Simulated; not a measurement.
# How well the gap of GaSi2P (zincblende [110] superlattice) (Pm) can be computed

Aim: a best estimate of the quasiparticle gap of GaSi2P (zincblende [110] superlattice) (Pm), with each correction and its cost laid out.

Main program and level: unnamed code; density functionals, hybrids, G0W0, plane waves, PAW.

The structure was built from a prototype and need not be the compound's stable phase.

## (1) Set-up

Symmetry: Pm, No. 6, monoclinic system. The conventional cell has a = 5.439 Å, b = 3.846 Å, c = 7.692 Å, α = 90.00°, β = 90.00°, γ = 90.00°. Ga has 1 Si at 2.35 Å and 3 P at 2.36 Å nearest. Nearest to P lie 1 Si at 2.35 Å and 3 Ga at 2.36 Å. Nearest to Ga lie 3 P at 2.36 Å and 1 Si at 2.36 Å. P has 3 Ga at 2.36 Å and 1 Si at 2.36 Å nearest. Nearest to Si lie 3 Si at 2.35 to 2.36 Å and 1 P at 2.36 Å. Nearest to Si lie 3 Si at 2.35 to 2.36 Å and 1 Ga at 2.36 Å. It derives from GaP. Farther neighbours are not listed.

The start is a generated structure, not a measured one.

## (2) Relaxing the structure

Gaps follow bond lengths, so the structure is brought to rest first.

This step: DFT, PBEsol, plane waves, PAW; PAW set soft_1.

Contents of input.yaml:

```yaml
crystal:
  lattice:
    - [3.8458194326, 0.0, 0.0]
    - [0.0, 5.43881, 0.0]
    - [0.0, 0.0, 7.6916743988]
  atoms:
    - { symbol: Ga, position: [0.0, 0.0, 0.1244626607] }
    - { symbol: P, position: [0.5, 0.25, 0.1244626607] }
    - { symbol: Ga, position: [0.5, 0.5, 0.3755373393] }
    - { symbol: P, position: [0.0, 0.75, 0.3755373393] }
    - { symbol: Si, position: [0.0, 0.0, 0.626612018] }
    - { symbol: Si, position: [0.5, 0.25, 0.626612018] }
    - { symbol: Si, position: [0.5, 0.5, 0.8755373393] }
    - { symbol: Si, position: [0.0, 0.75, 0.8755373393] }
kpoints:
  mp_grid: { grid: [6, 4, 4] }
hamiltonian:
  xc: pbesol
  pseudopotentials: { kind: paw, paw: { folder: soft_1 }, xc_functional: pbe }
scf:
  occupations: { method: fermi_dirac, width: 0.02 }
relax:
  f_tol: 0.015
  max_steps: 100
  cell: {}
output:
  write_density: true
  write_potential: true
  elf: true
  volumetric_format: npy
```

Command:

```sh
dft run input.yaml --threads 4 --pin off --max-ram 17510MiB --backend cpu --events-out ev --progress --plain --runs-dir out
```

Numbers of over 12 decimals in the logs are rounded to 6 here.

Log:

```text
Engine: dft, aarch64-unknown-linux-gnu
Pseudopotentials: kind: paw
Pseudopotential: Ga, paw, valence charge 13, recommended cutoff 420 eV (normal), soft_1/Ga.paw
Pseudopotential: P, paw, valence charge 5, recommended cutoff 420 eV (normal), soft_1/P.paw
Pseudopotential: Si, paw, valence charge 4, recommended cutoff 420 eV (normal), soft_1/Si.paw
Functional definition: PBEsol
  exchange = pbesol_x
  correlation = pbesol_c
Crystal: 8 atoms, lattice volume = 160.884 Å³
Basis set: ecut = 420 eV, 3123 PW (Γ), exchange–correlation on 54×80×108 points (8 copies of the dense FFT grid, shifted against one another)
Bands: 34, of which v1, the nominal top of the filled ones, is band 26 counted from 1 (25 counted from 0)
Symmetry: 2 space group operations
Space group: Pm (ITA 6), of the structure as read, at distance tolerance 5.4e-5 Å
k-points: 40 of 96 (time reversal used)
Non-local potential: Ga, projectors of the file, l = 0: 2, l = 1: 2, l = 2: 3, l = 3: 1
Non-local potential: P, projectors of the file, l = 0: 2, l = 1: 2, l = 2: 1
Non-local potential: Si, projectors of the file, l = 0: 2, l = 1: 2, l = 2: 1
PAW form: soft (Blöchl's): semilocal exchange-correlation on the pseudo side does not see the compensation charge
PAW frozen core: Ga, regenerated for the run's functional, and the local potential with it (the file was generated under x = pbe(κ = 0.804, μ = 0.219515), c = pbe(β = 0.066725))
PAW frozen core: P, regenerated for the run's functional, and the local potential with it (the file was generated under x = pbe(κ = 0.804, μ = 0.219515), c = pbe(β = 0.066725))
PAW frozen core: Si, regenerated for the run's functional, and the local potential with it (the file was generated under x = pbe(κ = 0.804, μ = 0.219515), c = pbe(β = 0.066725))
PAW one-centre angular grid: Ga, 590 points (default); XC on 64 Gauss nodes
PAW one-centre angular grid: P, 110 points (default); XC on 64 Gauss nodes
PAW one-centre angular grid: Si, 110 points (default); XC on 64 Gauss nodes
Initial density: superposition of atomic densities (chi_scale 0.1, normalization cell, long waves kept (reshape's long-wave potential 0.06 eV rms))
Initial wavefunctions: pseudopotential atomic-orbital guess
Functional: x = pbesol(κ = 0.804, μ = 0.123457), c = pbesol(β = 0.046)
SCF iter   1: F=—  HF=-11454.585196 eV  |F-HF|=—  |Δ(HF+E_count)|=         —  Δρ=4.53e-2  dr2=3.07e0  ethr=3.10e-3  ⟨swp⟩=8.9  Hψ=7372  notcnv=0
preconditioner: auto → Resta (q_TF=auto, 2.260 Å⁻¹)  ε∞=4.2  [insulator: Δε(μ)=1.044 eV  Ē_g=11.717 eV  σ=0.020 eV  W_gap=1.00  n_scr=32 (ndim 8)  ℏωp=21.1 eV  f_vac=0.000  D(μ)=0.00/eV (n_scr^D=0)  ε∞_Penn≈4.2]
[...]
SCF converged after 5 iterations
Free energy (F): -11453.883879 eV
Harris-Foulkes:  -11453.883879 eV  (|F-HF|=2.00e-11)
Internal energy: -11453.883879 eV  (E = F + TS)
E sigma→0 (E₀):  -11453.883879 eV
Fermi energy:    7.138376 eV
--- Per-component energies (eV) ---
  E_band       = -111.464576
  E_kinetic    = 524.222201
  E_local      = -4167.413729  (includes V_loc(G=0)·N_el)
  E_nonlocal   = -27.966781
  E_hartree    = 2410.217292
  E_xc         = -494.193398
  E_vxc        = -426.148032  (∫ρ·V_xc dr)
  E_paw        = -6980.712986  (= ΣΔE_a)
  E_vpaw       = -834.592315  (= ΣTr[D̂ρ^β])
  E_aug_tail   = -0.000261  (compensation charges beyond the density's cutoff)
  E_ewald      = -2719.980611
  E_core_change = 1.944393  (= ΣΔE_core)
  E_smearing   = -0.000000  (= −TS)
  E_closure    = -0.000000  (closes the sum)
  Σ components = -11453.883879   (vs F -11453.883879, Δ=0.00e0)
--- Forces (eV/Å), atoms counted from 1 ---
  atom   1  Ga     0.00000000    -0.00053470    -0.00255841
  atom   2  P      0.00000000    -0.00009855     0.00184820
  atom   3  Ga     0.00000000    -0.00052034     0.00256959
  atom   4  P      0.00000000    -0.00008062    -0.00185778
  atom   5  Si     0.00000000    -0.00037460    -0.00010908
  atom   6  Si     0.00000000     0.00098443    -0.00013304
  atom   7  Si     0.00000000    -0.00035704     0.00007377
  atom   8  Si     0.00000000     0.00098177     0.00016672
  max |Σ_I F_I| component: 3.52e-7 eV/Å
--- Stress (GPa, compression-positive) ---
        0.023226       0.000000       0.000000
        0.000000       0.009297       0.000055
        0.000000       0.000055      -0.014764
  P = ⅓ Tr σ = 0.0059 GPa (0.059 kbar)
--- Band table (eV; the first three rows and the last of 40) ---
  k-point 0: bands = [... 22 lower, 5.3997, 6.6078, 6.7042, 6.7380, 7.5830, 7.7250, 8.8208, 9.4865, ... 4 higher]
  k-point 1: bands = [... 22 lower, 5.5512, 5.8863, 6.2223, 6.6647, 7.7429, 8.7400, 8.7712, 9.5309, ... 4 higher]
  k-point 2: bands = [... 22 lower, 5.0132, 5.3670, 6.2442, 6.5046, 7.9197, 8.4114, 9.6423, 9.7575, ... 4 higher]
  k-point 39: bands = [... 22 lower, 4.4324, 4.4324, 4.7441, 4.7441, 9.6459, 9.6459, 9.9373, 9.9373, ... 4 higher]
--- Relaxed structure (5 steps of the walk, 5 accepted, 1 SCFs on fresh bases) ---
  F+E_penalty+E_count = -11453.88387911 eV   max|allowed force component| = 2.570e-3 eV/Å   (the final SCF, on the basis selected at the relaxed cell)
  cell:  # Å, volume = 160.5276 Å³
    - [3.842152, 0.0, 0.0]
    - [0.0, 5.437524, -2.7722892555425163e-6]
    - [0.0, -3.92062717633539e-6, 7.683764]
  atoms:
    - { symbol: Ga, position: [0.0, 0.010550, 0.119567] }
    - { symbol: P, position: [0.5, 0.265858, 0.126307] }
    - { symbol: Ga, position: [0.5, 0.510550, 0.381507] }
    - { symbol: P, position: [0.0, 0.765858, 0.374768] }
    - { symbol: Si, position: [0.0, -0.012435, 0.625189] }
    - { symbol: Si, position: [0.5, 0.236027, 0.627520] }
    - { symbol: Si, position: [0.5, 0.487565, 0.875886] }
    - { symbol: Si, position: [0.0, 0.736027, 0.873555] }
```

Run time: 29 s. Hardware: 4 threads of Arm Neoverse V2, shared host; peak memory 0.54 GiB.

The steps of the relaxation:

```tsv
step	energy less that of the first step (eV)	largest force component (eV/Å)	pressure (GPa)	volume (Å³)
1	0.0000	0.7367	-0.16	160.88
2	-0.1131	0.3124	-0.14	160.65
3	-0.1265	0.0315	0.04	160.46
4	-0.1273	0.0153	-0.01	160.56
5	-0.1274	0.0026	0.01	160.53
6*	-0.1274	0.0026	0.01	160.53
```

Relaxation steps marked * repeat the geometry before them on a plane-wave basis chosen anew for their cell, so energy and pressure can jump there.

Forces are held to the 2 operations that the run works with; a distortion that breaks them can't arise in this run.

```tsv
cell as run	before	after	change
a (Å)	3.846	3.842	-0.1 %
b (Å)	5.439	5.438	-0.0 %
c (Å)	7.692	7.684	-0.1 %
volume (Å³/atom)	20.11	20.07	-0.2 %
```

The atoms that moved most (Å, as changes of fractional coordinates times the final cell):

```tsv
atom	dx	dy	dz	length
P2	0.000	0.086	0.014	0.087
P4	0.000	0.086	-0.006	0.086
Si8	0.000	-0.076	-0.015	0.077
Si6	0.000	-0.076	0.007	0.076
Ga3	0.000	0.057	0.046	0.073
Ga1	0.000	0.057	-0.038	0.069
Si5	0.000	-0.068	-0.011	0.068
Si7	0.000	-0.068	0.003	0.068
```

## (3) PBEsol bands

Levels along a band path, at the cheap level, show where the edges lie and whether the meshes to come will hold them.

Contents of input.yaml:

```yaml
crystal:
  lattice:
    - [3.8421518345, 0.0, 0.0]
    - [0.0, 5.4375237944, -2.7723e-06]
    - [0.0, -3.9206e-06, 7.6837636921]
  atoms:
    - { symbol: Ga, position: [0.0, 0.0105496704, 0.1195673502] }
    - { symbol: P, position: [0.5, 0.265858094, 0.1263065093] }
    - { symbol: Ga, position: [0.5, 0.5105497565, 0.3815072346] }
    - { symbol: P, position: [0.0, 0.7658580403, 0.374768288] }
    - { symbol: Si, position: [0.0, -0.0124346698, 0.6251886117] }
    - { symbol: Si, position: [0.5, 0.2360271927, 0.62751969] }
    - { symbol: Si, position: [0.5, 0.4875649328, 0.8758864662] }
    - { symbol: Si, position: [0.0, 0.736026983, 0.8735545645] }
kpoints:
  mp_grid: { grid: [6, 4, 4] }
  band_path:
    path:
      - [0.0, 0.0, 0.0]
      - [-0.5, 0.0, 0.0]
      - [-0.5, 0.0, 0.5]
      - [0.0, 0.0, 0.5]
      - [0.0, 0.0, 0.0]
      - [0.0, -0.5, 0.5]
      - [-0.5, -0.5, 0.5]
      - [-0.5, 0.0, 0.0]
      - [-0.5, -0.5, 0.0]
      - [0.0, -0.5, 0.0]
      - [0.0, 0.0, 0.0]
    npoints: 10
hamiltonian:
  xc: pbesol
  pseudopotentials: { kind: paw, paw: { folder: soft_1 }, xc_functional: pbe }
scf:
  occupations: { method: fermi_dirac, width: 0.02 }
  n_extra_bands: 6
output:
  eigenvalues: true
  forces: true
  stress: true
  write_density: true
  write_potential: true
  elf: true
  volumetric_format: npy
```

Log:

```text
Warning: the atoms were moved onto the symmetric positions of the space group found under crystal.symmetry.tolerance 1.0e-5 (fractional; no operation is sought that the atoms, as they stand in a round, miss by more than twice it, and no atom is moved by as much as it), and the run uses the moved positions. Before a round's move an operation carried an atom to 3.75e-6 Å from where it should land, the largest such dist [...]
[...]
Crystal: 8 atoms, lattice volume = 160.528 Å³
Basis set: ecut = 420 eV, 3115 PW (Γ), exchange–correlation on 54×80×108 points (8 copies of the dense FFT grid, shifted against one another)
Bands: 32, of which v1, the nominal top of the filled ones, is band 26 counted from 1 (25 counted from 0)
Symmetry: 4 space group operations
[...]
k-points: 36 of 96 (time reversal used)
[...]
SCF iter   1: F=—  HF=-11454.713452 eV  |F-HF|=—  |Δ(HF+E_count)|=         —  Δρ=4.54e-2  dr2=3.08e0  ethr=3.10e-3  ⟨swp⟩=9.2  Hψ=6295  notcnv=0
[...]
SCF iter   8: F=-11453.883879 eV  HF=-11453.883879 eV  |F-HF|=5.98e-8  |Δ(HF+E_count)|=   1.22e-6  Δρ=6.74e-6  dr2=5.64e-8  ethr=1.92e-10  ⟨swp⟩=20.3  Hψ=10306  notcnv=0
SCF 1 converged in 8 iterations: F = -11453.883879 eV  dr2 = 5.64e-8
[...]
NSCF: frozen V_eff on 101 k-points
SCF converged after 8 iterations
Free energy (F): -11453.883879 eV
[...]
Internal energy: -11453.883879 eV  (E = F + TS)
E sigma→0 (E₀):  -11453.883879 eV
Fermi energy:    7.138358 eV
[...]
--- Forces (eV/Å), atoms counted from 1 ---
  atom   1  Ga    -0.00000000    -0.00053193    -0.00256107
  atom   2  P      0.00000000    -0.00008575     0.00186042
  atom   3  Ga    -0.00000000    -0.00053193     0.00256107
  atom   4  P      0.00000000    -0.00008575    -0.00186042
  atom   5  Si    -0.00000000    -0.00033898    -0.00009156
  atom   6  Si    -0.00000000     0.00097830    -0.00016954
  atom   7  Si    -0.00000000    -0.00033898     0.00009156
  atom   8  Si    -0.00000000     0.00097830     0.00016954
  max |Σ_I F_I| component: 4.33e-5 eV/Å
--- Stress (GPa, compression-positive) ---
        0.023406      -0.000000       0.000000
       -0.000000       0.009480       0.000000
        0.000000       0.000000      -0.014545
  P = ⅓ Tr σ = 0.0061 GPa (0.061 kbar)
--- Band table (eV; the first three rows and the last of 36) ---
  k-point 0: bands = [... 22 lower, 5.3997, 6.6078, 6.7042, 6.7380, 7.5829, 7.7250, 8.8207, 9.4864, ... 2 higher]
  k-point 1: bands = [... 22 lower, 5.5512, 5.8862, 6.2223, 6.6647, 7.7428, 8.7400, 8.7712, 9.5309, ... 2 higher]
  k-point 2: bands = [... 22 lower, 5.0132, 5.3670, 6.2442, 6.5046, 7.9197, 8.4114, 9.6422, 9.7575, ... 2 higher]
  k-point 35: bands = [... 22 lower, 4.4324, 4.4324, 4.7441, 4.7441, 9.6459, 9.6459, 9.9373, 9.9373, ... 2 higher]
```

Wall time 11 s (4 threads); peak memory 0.64 GiB; 44 s of CPU time.

The column dr2 measures how far the density is from self-consistency, as an energy; F and HF (Harris–Foulkes) agree once it is small.

This step gave:

* pressure: 0.006114 GPa
* filled bands: 26
* gap: 0.7755 eV
* valence top at: Γ
* conduction bottom at: k = (0.000, -0.150, 0.000)
* least direct gap: 0.8450 eV

The gap is indirect, with the least direct gap 0.07 eV higher.

The electronic bands at the labelled points (eV, zero at the top of the highest nominally filled band):

```tsv
point	band 23	band 24	band 25	band 26	band 27	band 28	band 29	band 30
Γ	-1.34	-0.13	-0.03	0.00	0.84	0.99	2.08	2.75
halfway	-2.70	-2.18	-1.54	-0.36	1.37	1.97	2.22	2.70
Z	-2.95	-2.95	-1.13	-1.13	0.83	0.83	0.98	0.98
halfway	-2.99	-2.99	-1.75	-1.75	1.14	1.14	1.51	1.51
D	-2.86	-2.86	-2.38	-2.38	2.03	2.03	2.08	2.08
halfway	-2.28	-2.20	-1.58	-1.55	1.40	1.41	3.03	3.44
B	-1.72	-1.37	-0.49	-0.23	1.18	1.67	2.90	3.02
halfway	-1.19	-0.85	-0.52	-0.07	1.00	2.00	2.03	2.79
Γ	-1.34	-0.13	-0.03	0.00	0.84	0.99	2.08	2.75
halfway	-1.51	-1.03	-0.65	-0.55	1.22	1.86	2.14	2.50
A	-1.59	-1.59	-1.32	-1.32	1.88	1.88	2.66	2.66
halfway	-1.65	-1.65	-1.10	-1.10	2.43	2.43	2.75	2.75
E	-2.31	-2.31	-1.99	-1.99	2.91	2.91	3.20	3.20
halfway	-2.68	-2.50	-1.69	-1.69	1.56	1.60	2.40	2.51
Z	-2.95	-2.95	-1.13	-1.13	0.83	0.83	0.98	0.98
halfway	-2.44	-2.44	-1.21	-1.21	1.92	1.92	2.19	2.19
C2	-1.23	-1.23	-1.21	-1.21	1.41	1.41	3.54	3.54
halfway	-1.83	-1.83	-1.28	-1.28	2.18	2.18	3.09	3.09
Y2	-1.15	-1.15	-0.90	-0.90	1.03	1.03	1.71	1.71
halfway	-1.47	-1.28	-0.74	-0.65	0.82	1.68	1.87	2.47
Γ	-1.34	-0.13	-0.03	0.00	0.84	0.99	2.08	2.75
```

ELF in the cb plane at fractional x = 0.000, with atoms of Ga and P and Si within 0.2 Å of it. It is the smooth field of the valence electrons, not physical close to the nuclei.

Ten even steps from '_' (0.02) to '@' (0.94), each cell a mean:
```
==..____::++%%%%##%%@@##====++%%@@####%%##
##--::::==%%@@##**%%@@@@**==%%@@@@%%**%%@@
@@**----**%%%%..__++@@%%****@@@@@@**==**@@
%%**--::++##++____--##**====##%%##======**
++--..__--**##++++****==....--++++------==
--..____..--**%%%%##==::____..--==++**++++
..________..--++++==::________..--++++++--
______________......____________..::--::..
__________________________________________
__........______________......____________
..::::::::..________..::======::__________
::::::::::::..______::==****++==..______..
::..____::::::....::--==========--....::::
::______..--++++++++**==--==--++**====++==
```
Columns run along c (7.7 Å), rows up along b (5.4 Å). Atoms in or near the plane, at fractional coordinates: Ga at (0.12, 0.01), P at (0.37, 0.77), Si at (0.63, 0.99), Si at (0.87, 0.74).

Electrostatic potential energy in the cb plane at fractional x = 0.000, with atoms of Ga and P and Si within 0.2 Å of it. With pseudopotentials it is smooth inside the atoms' cores, unlike the true potential.

Ten even steps from '_' (-31 eV) to '@' (11 eV), each cell a mean:
```
**@@@@@@####%%########::..++..==%%%%%%%%%%
##**####**##++..__--##**::..::**##++--==##
%%%%%%%%%%##..______++%%######%%++..::..--
##@@@@@@@@##..______++%%@@@@@@%%--::##--::
%%@@@@@@@@%%==____--##@@@@@@@@%%++....__--
@@@@@@@@@@@@%%####%%@@@@@@@@@@@@%%++==++##
@@@@@@@@@@@@@@@@@@@@@@@@@@@@@@@@@@%%%%%%@@
@@@@@@@@@@@@@@@@@@@@@@@@@@@@@@@@@@@@@@@@@@
@@@@@@@@@@@@@@@@@@@@@@@@@@@@@@@@@@@@@@@@@@
@@@@@@@@@@@@@@@@@@@@@@@@@@@@@@@@@@@@@@@@@@
@@@@%%%%@@@@@@@@@@@@@@@@@@@@@@@@@@@@@@@@@@
%%******##%%@@@@@@@@@@%%##**##%%@@@@@@@@@@
**%%@@@@####@@@@@@@@%%++..__..**%%@@@@@@%%
##@@@@@@%%##@@@@@@@@##::::**..--%%@@@@@@%%
```
Columns run along c (7.7 Å; values clipped at the 3rd and 97th percentile), rows up along b (5.4 Å). Atoms in or near the plane, at fractional coordinates: Ga at (0.12, 0.01), P at (0.37, 0.77), Si at (0.63, 0.99), Si at (0.87, 0.74).

## (4) PBEsol+SOC

The many-body steps leave out spin-orbit coupling, so its effect is taken from a two-component run, with twice the bands.

This step: DFT, PBEsol with spin-orbit coupling, plane waves, PAW; PAW set soft_1.

Changes to input.yaml since step 3:

```diff
@@ -22,16 +22,17 @@
       - [0.0, 0.0, 0.5]
-      - [0.0, 0.0, 0.0]
       - [0.0, -0.5, 0.5]
       - [-0.5, -0.5, 0.5]
-      - [-0.5, 0.0, 0.0]
       - [-0.5, -0.5, 0.0]
       - [0.0, -0.5, 0.0]
-      - [0.0, 0.0, 0.0]
-    npoints: 10
+      - [0.0, -0.15, 0.0]
+    npoints: 1
 hamiltonian:
   xc: pbesol
-  pseudopotentials: { kind: paw, paw: { folder: soft_1 }, xc_functional: pbe }
+  pseudopotentials: { kind: paw_fr, paw: { folder: soft_1 }, xc_functional: pbe }
 scf:
   occupations: { method: fermi_dirac, width: 0.02 }
-  n_extra_bands: 6
+  n_extra_bands: 12
+magnetization:
+  noncollinear: true
+  spin_orbit: true
 output:
@@ -40,5 +41 @@
   stress: true
-  write_density: true
-  write_potential: true
-  elf: true
-  volumetric_format: npy
```

Log:

```text
[...]
non-collinear run that drives no moment, with spin-orbit: no starting moment large enough to seed its density (crystal.atoms[].spin), no starting occupations that ask for one, no magnetisation constraint and no magnetic field, so the semilocal B_xc is pinned to zero
Crystal: 8 atoms, lattice volume = 160.528 Å³
[...]
k-point 0: bands = [... 48 lower, 6.7033, 6.7033, 6.7498, 6.7498, 7.5828, 7.5828, 7.7249, 7.7249, ... 8 higher]
  k-point 1: bands = [... 48 lower, 6.2125, 6.2300, 6.6646, 6.6661, 7.7424, 7.7428, 8.7386, 8.7411, ... 8 higher]
  k-point 2: bands = [... 48 lower, 6.2442, 6.2442, 6.5043, 6.5043, 7.9194, 7.9194, 8.4113, 8.4113, ... 8 higher]
  k-point 35: bands = [... 48 lower, 4.7436, 4.7436, 4.7440, 4.7440, 9.6425, 9.6425, 9.6486, 9.6486, ... 8 higher]
[key lines of the parts left out:]
SCF converged after 9 iterations
Magnetization: |M| = 0.0000 μB,  M = (+0.0000, +0.0000, +0.0000) μB
Free energy (F): -11454.050757 eV
Fermi energy:    7.143221 eV
P = ⅓ Tr σ = -0.0026 GPa (-0.026 kbar)
```

Run time: 35 s. Hardware: 4 threads; peak memory 1.4 GiB.

Numbers from this step:

| Property | Result |
| --- | --- |
| pressure | -0.002590 GPa |
| gap | 0.7635 eV |
| valence top at | Γ |
| conduction bottom at | k = (0.000, -0.150, 0.000) |
| least direct gap | 0.8330 eV |

The gap stands −0.01 eV against PBEsol.

## (5) HSE06

The screened hybrid is the usual rung above semilocal functionals: a quarter of exact exchange, cut off beyond a few ångström.

This step: DFT, HSE06, plane waves, PAW; PAW set soft_1.

Changes to input.yaml since step 4:

```diff
@@ -15,3 +15,3 @@
 kpoints:
-  mp_grid: { grid: [6, 4, 4] }
+  mp_grid: { grid: [4, 4, 2] }
   band_path:
@@ -29,13 +29,8 @@
 hamiltonian:
-  xc: pbesol
-  pseudopotentials: { kind: paw_fr, paw: { folder: soft_1 }, xc_functional: pbe }
+  xc: hse06
+  pseudopotentials: { kind: paw, paw: { folder: soft_1 } }
 scf:
-  occupations: { method: fermi_dirac, width: 0.02 }
-  n_extra_bands: 12
-magnetization:
-  noncollinear: true
-  spin_orbit: true
+  occupations: { method: fixed }
+  n_extra_bands: 6
 output:
   eigenvalues: true
-  forces: true
-  stress: true
```

Log:

```text
[...]
davidson cushion auto → on  (no smearing: the cushion is to keep the highest requested band from converging to the state above it; pin scf.eigensolver.cushion to override)
Crystal: 8 atoms, lattice volume = 160.528 Å³
Basis set: ecut = 420 eV, 3115 PW (Γ)
Bands: 32, of which v1, the nominal top of the filled ones, is band 26 counted from 1 (25 counted from 0)
Symmetry: 4 space group operations
[...]
Fermi energy:    6.427942 eV
[...]
--- Band table (eV; the first three rows and the last of 18) ---
  k-point 0: bands = [... 22 lower, 4.9829, 6.3157, 6.4199, 6.4279, 8.0091, 8.1879, 9.4446, 10.0766, ... 2 higher]
  k-point 1: bands = [... 22 lower, 4.6554, 5.0517, 5.8864, 6.1830, 8.3803, 8.9106, 10.3284, 10.3970, ... 2 higher]
  k-point 2: bands = [... 22 lower, 4.9495, 5.0473, 5.6940, 5.7584, 7.9913, 8.9289, 9.1062, 9.7748, ... 2 higher]
  k-point 17: bands = [... 22 lower, 3.9797, 3.9797, 4.3231, 4.3231, 10.2191, 10.2191, 10.4873, 10.4873, ... 2 higher]
[key lines of the parts left out:]
Free energy (F): -11625.943595 eV
```

Elapsed: 73 s, on 4 threads; peak memory 3 GiB; 4.5 min of CPU time.

This step gave:

```yaml
gap: 1.515 eV
valence_top_at: Γ
conduction_bottom_at: k = (0.000, -0.150, 0.000)
least_direct_gap: 1.581 eV
```

The gap stands +0.74 eV against PBEsol.

(Part 1 of 2 ends here.)

[Paths, hosts, dates, memory and timing lines, banners, echoed tables and standing remarks are left out of the program output.]

[Logs are printed without paths, hosts, clocks, repeated set-up lines and the standing remarks that a program may print on its own settings, such as how far it seeks lower states.]

[Runs of the session that timed out or met a known fault of the program may be left out.]

[Cells called generated may have been cut or substituted from an entry of the Crystallography Open Database or the Materials Project.]

[Hosts, paths, dates, database ids (printed as entryN), source tags and the programs' standing remarks are cut or masked in the printed files.]
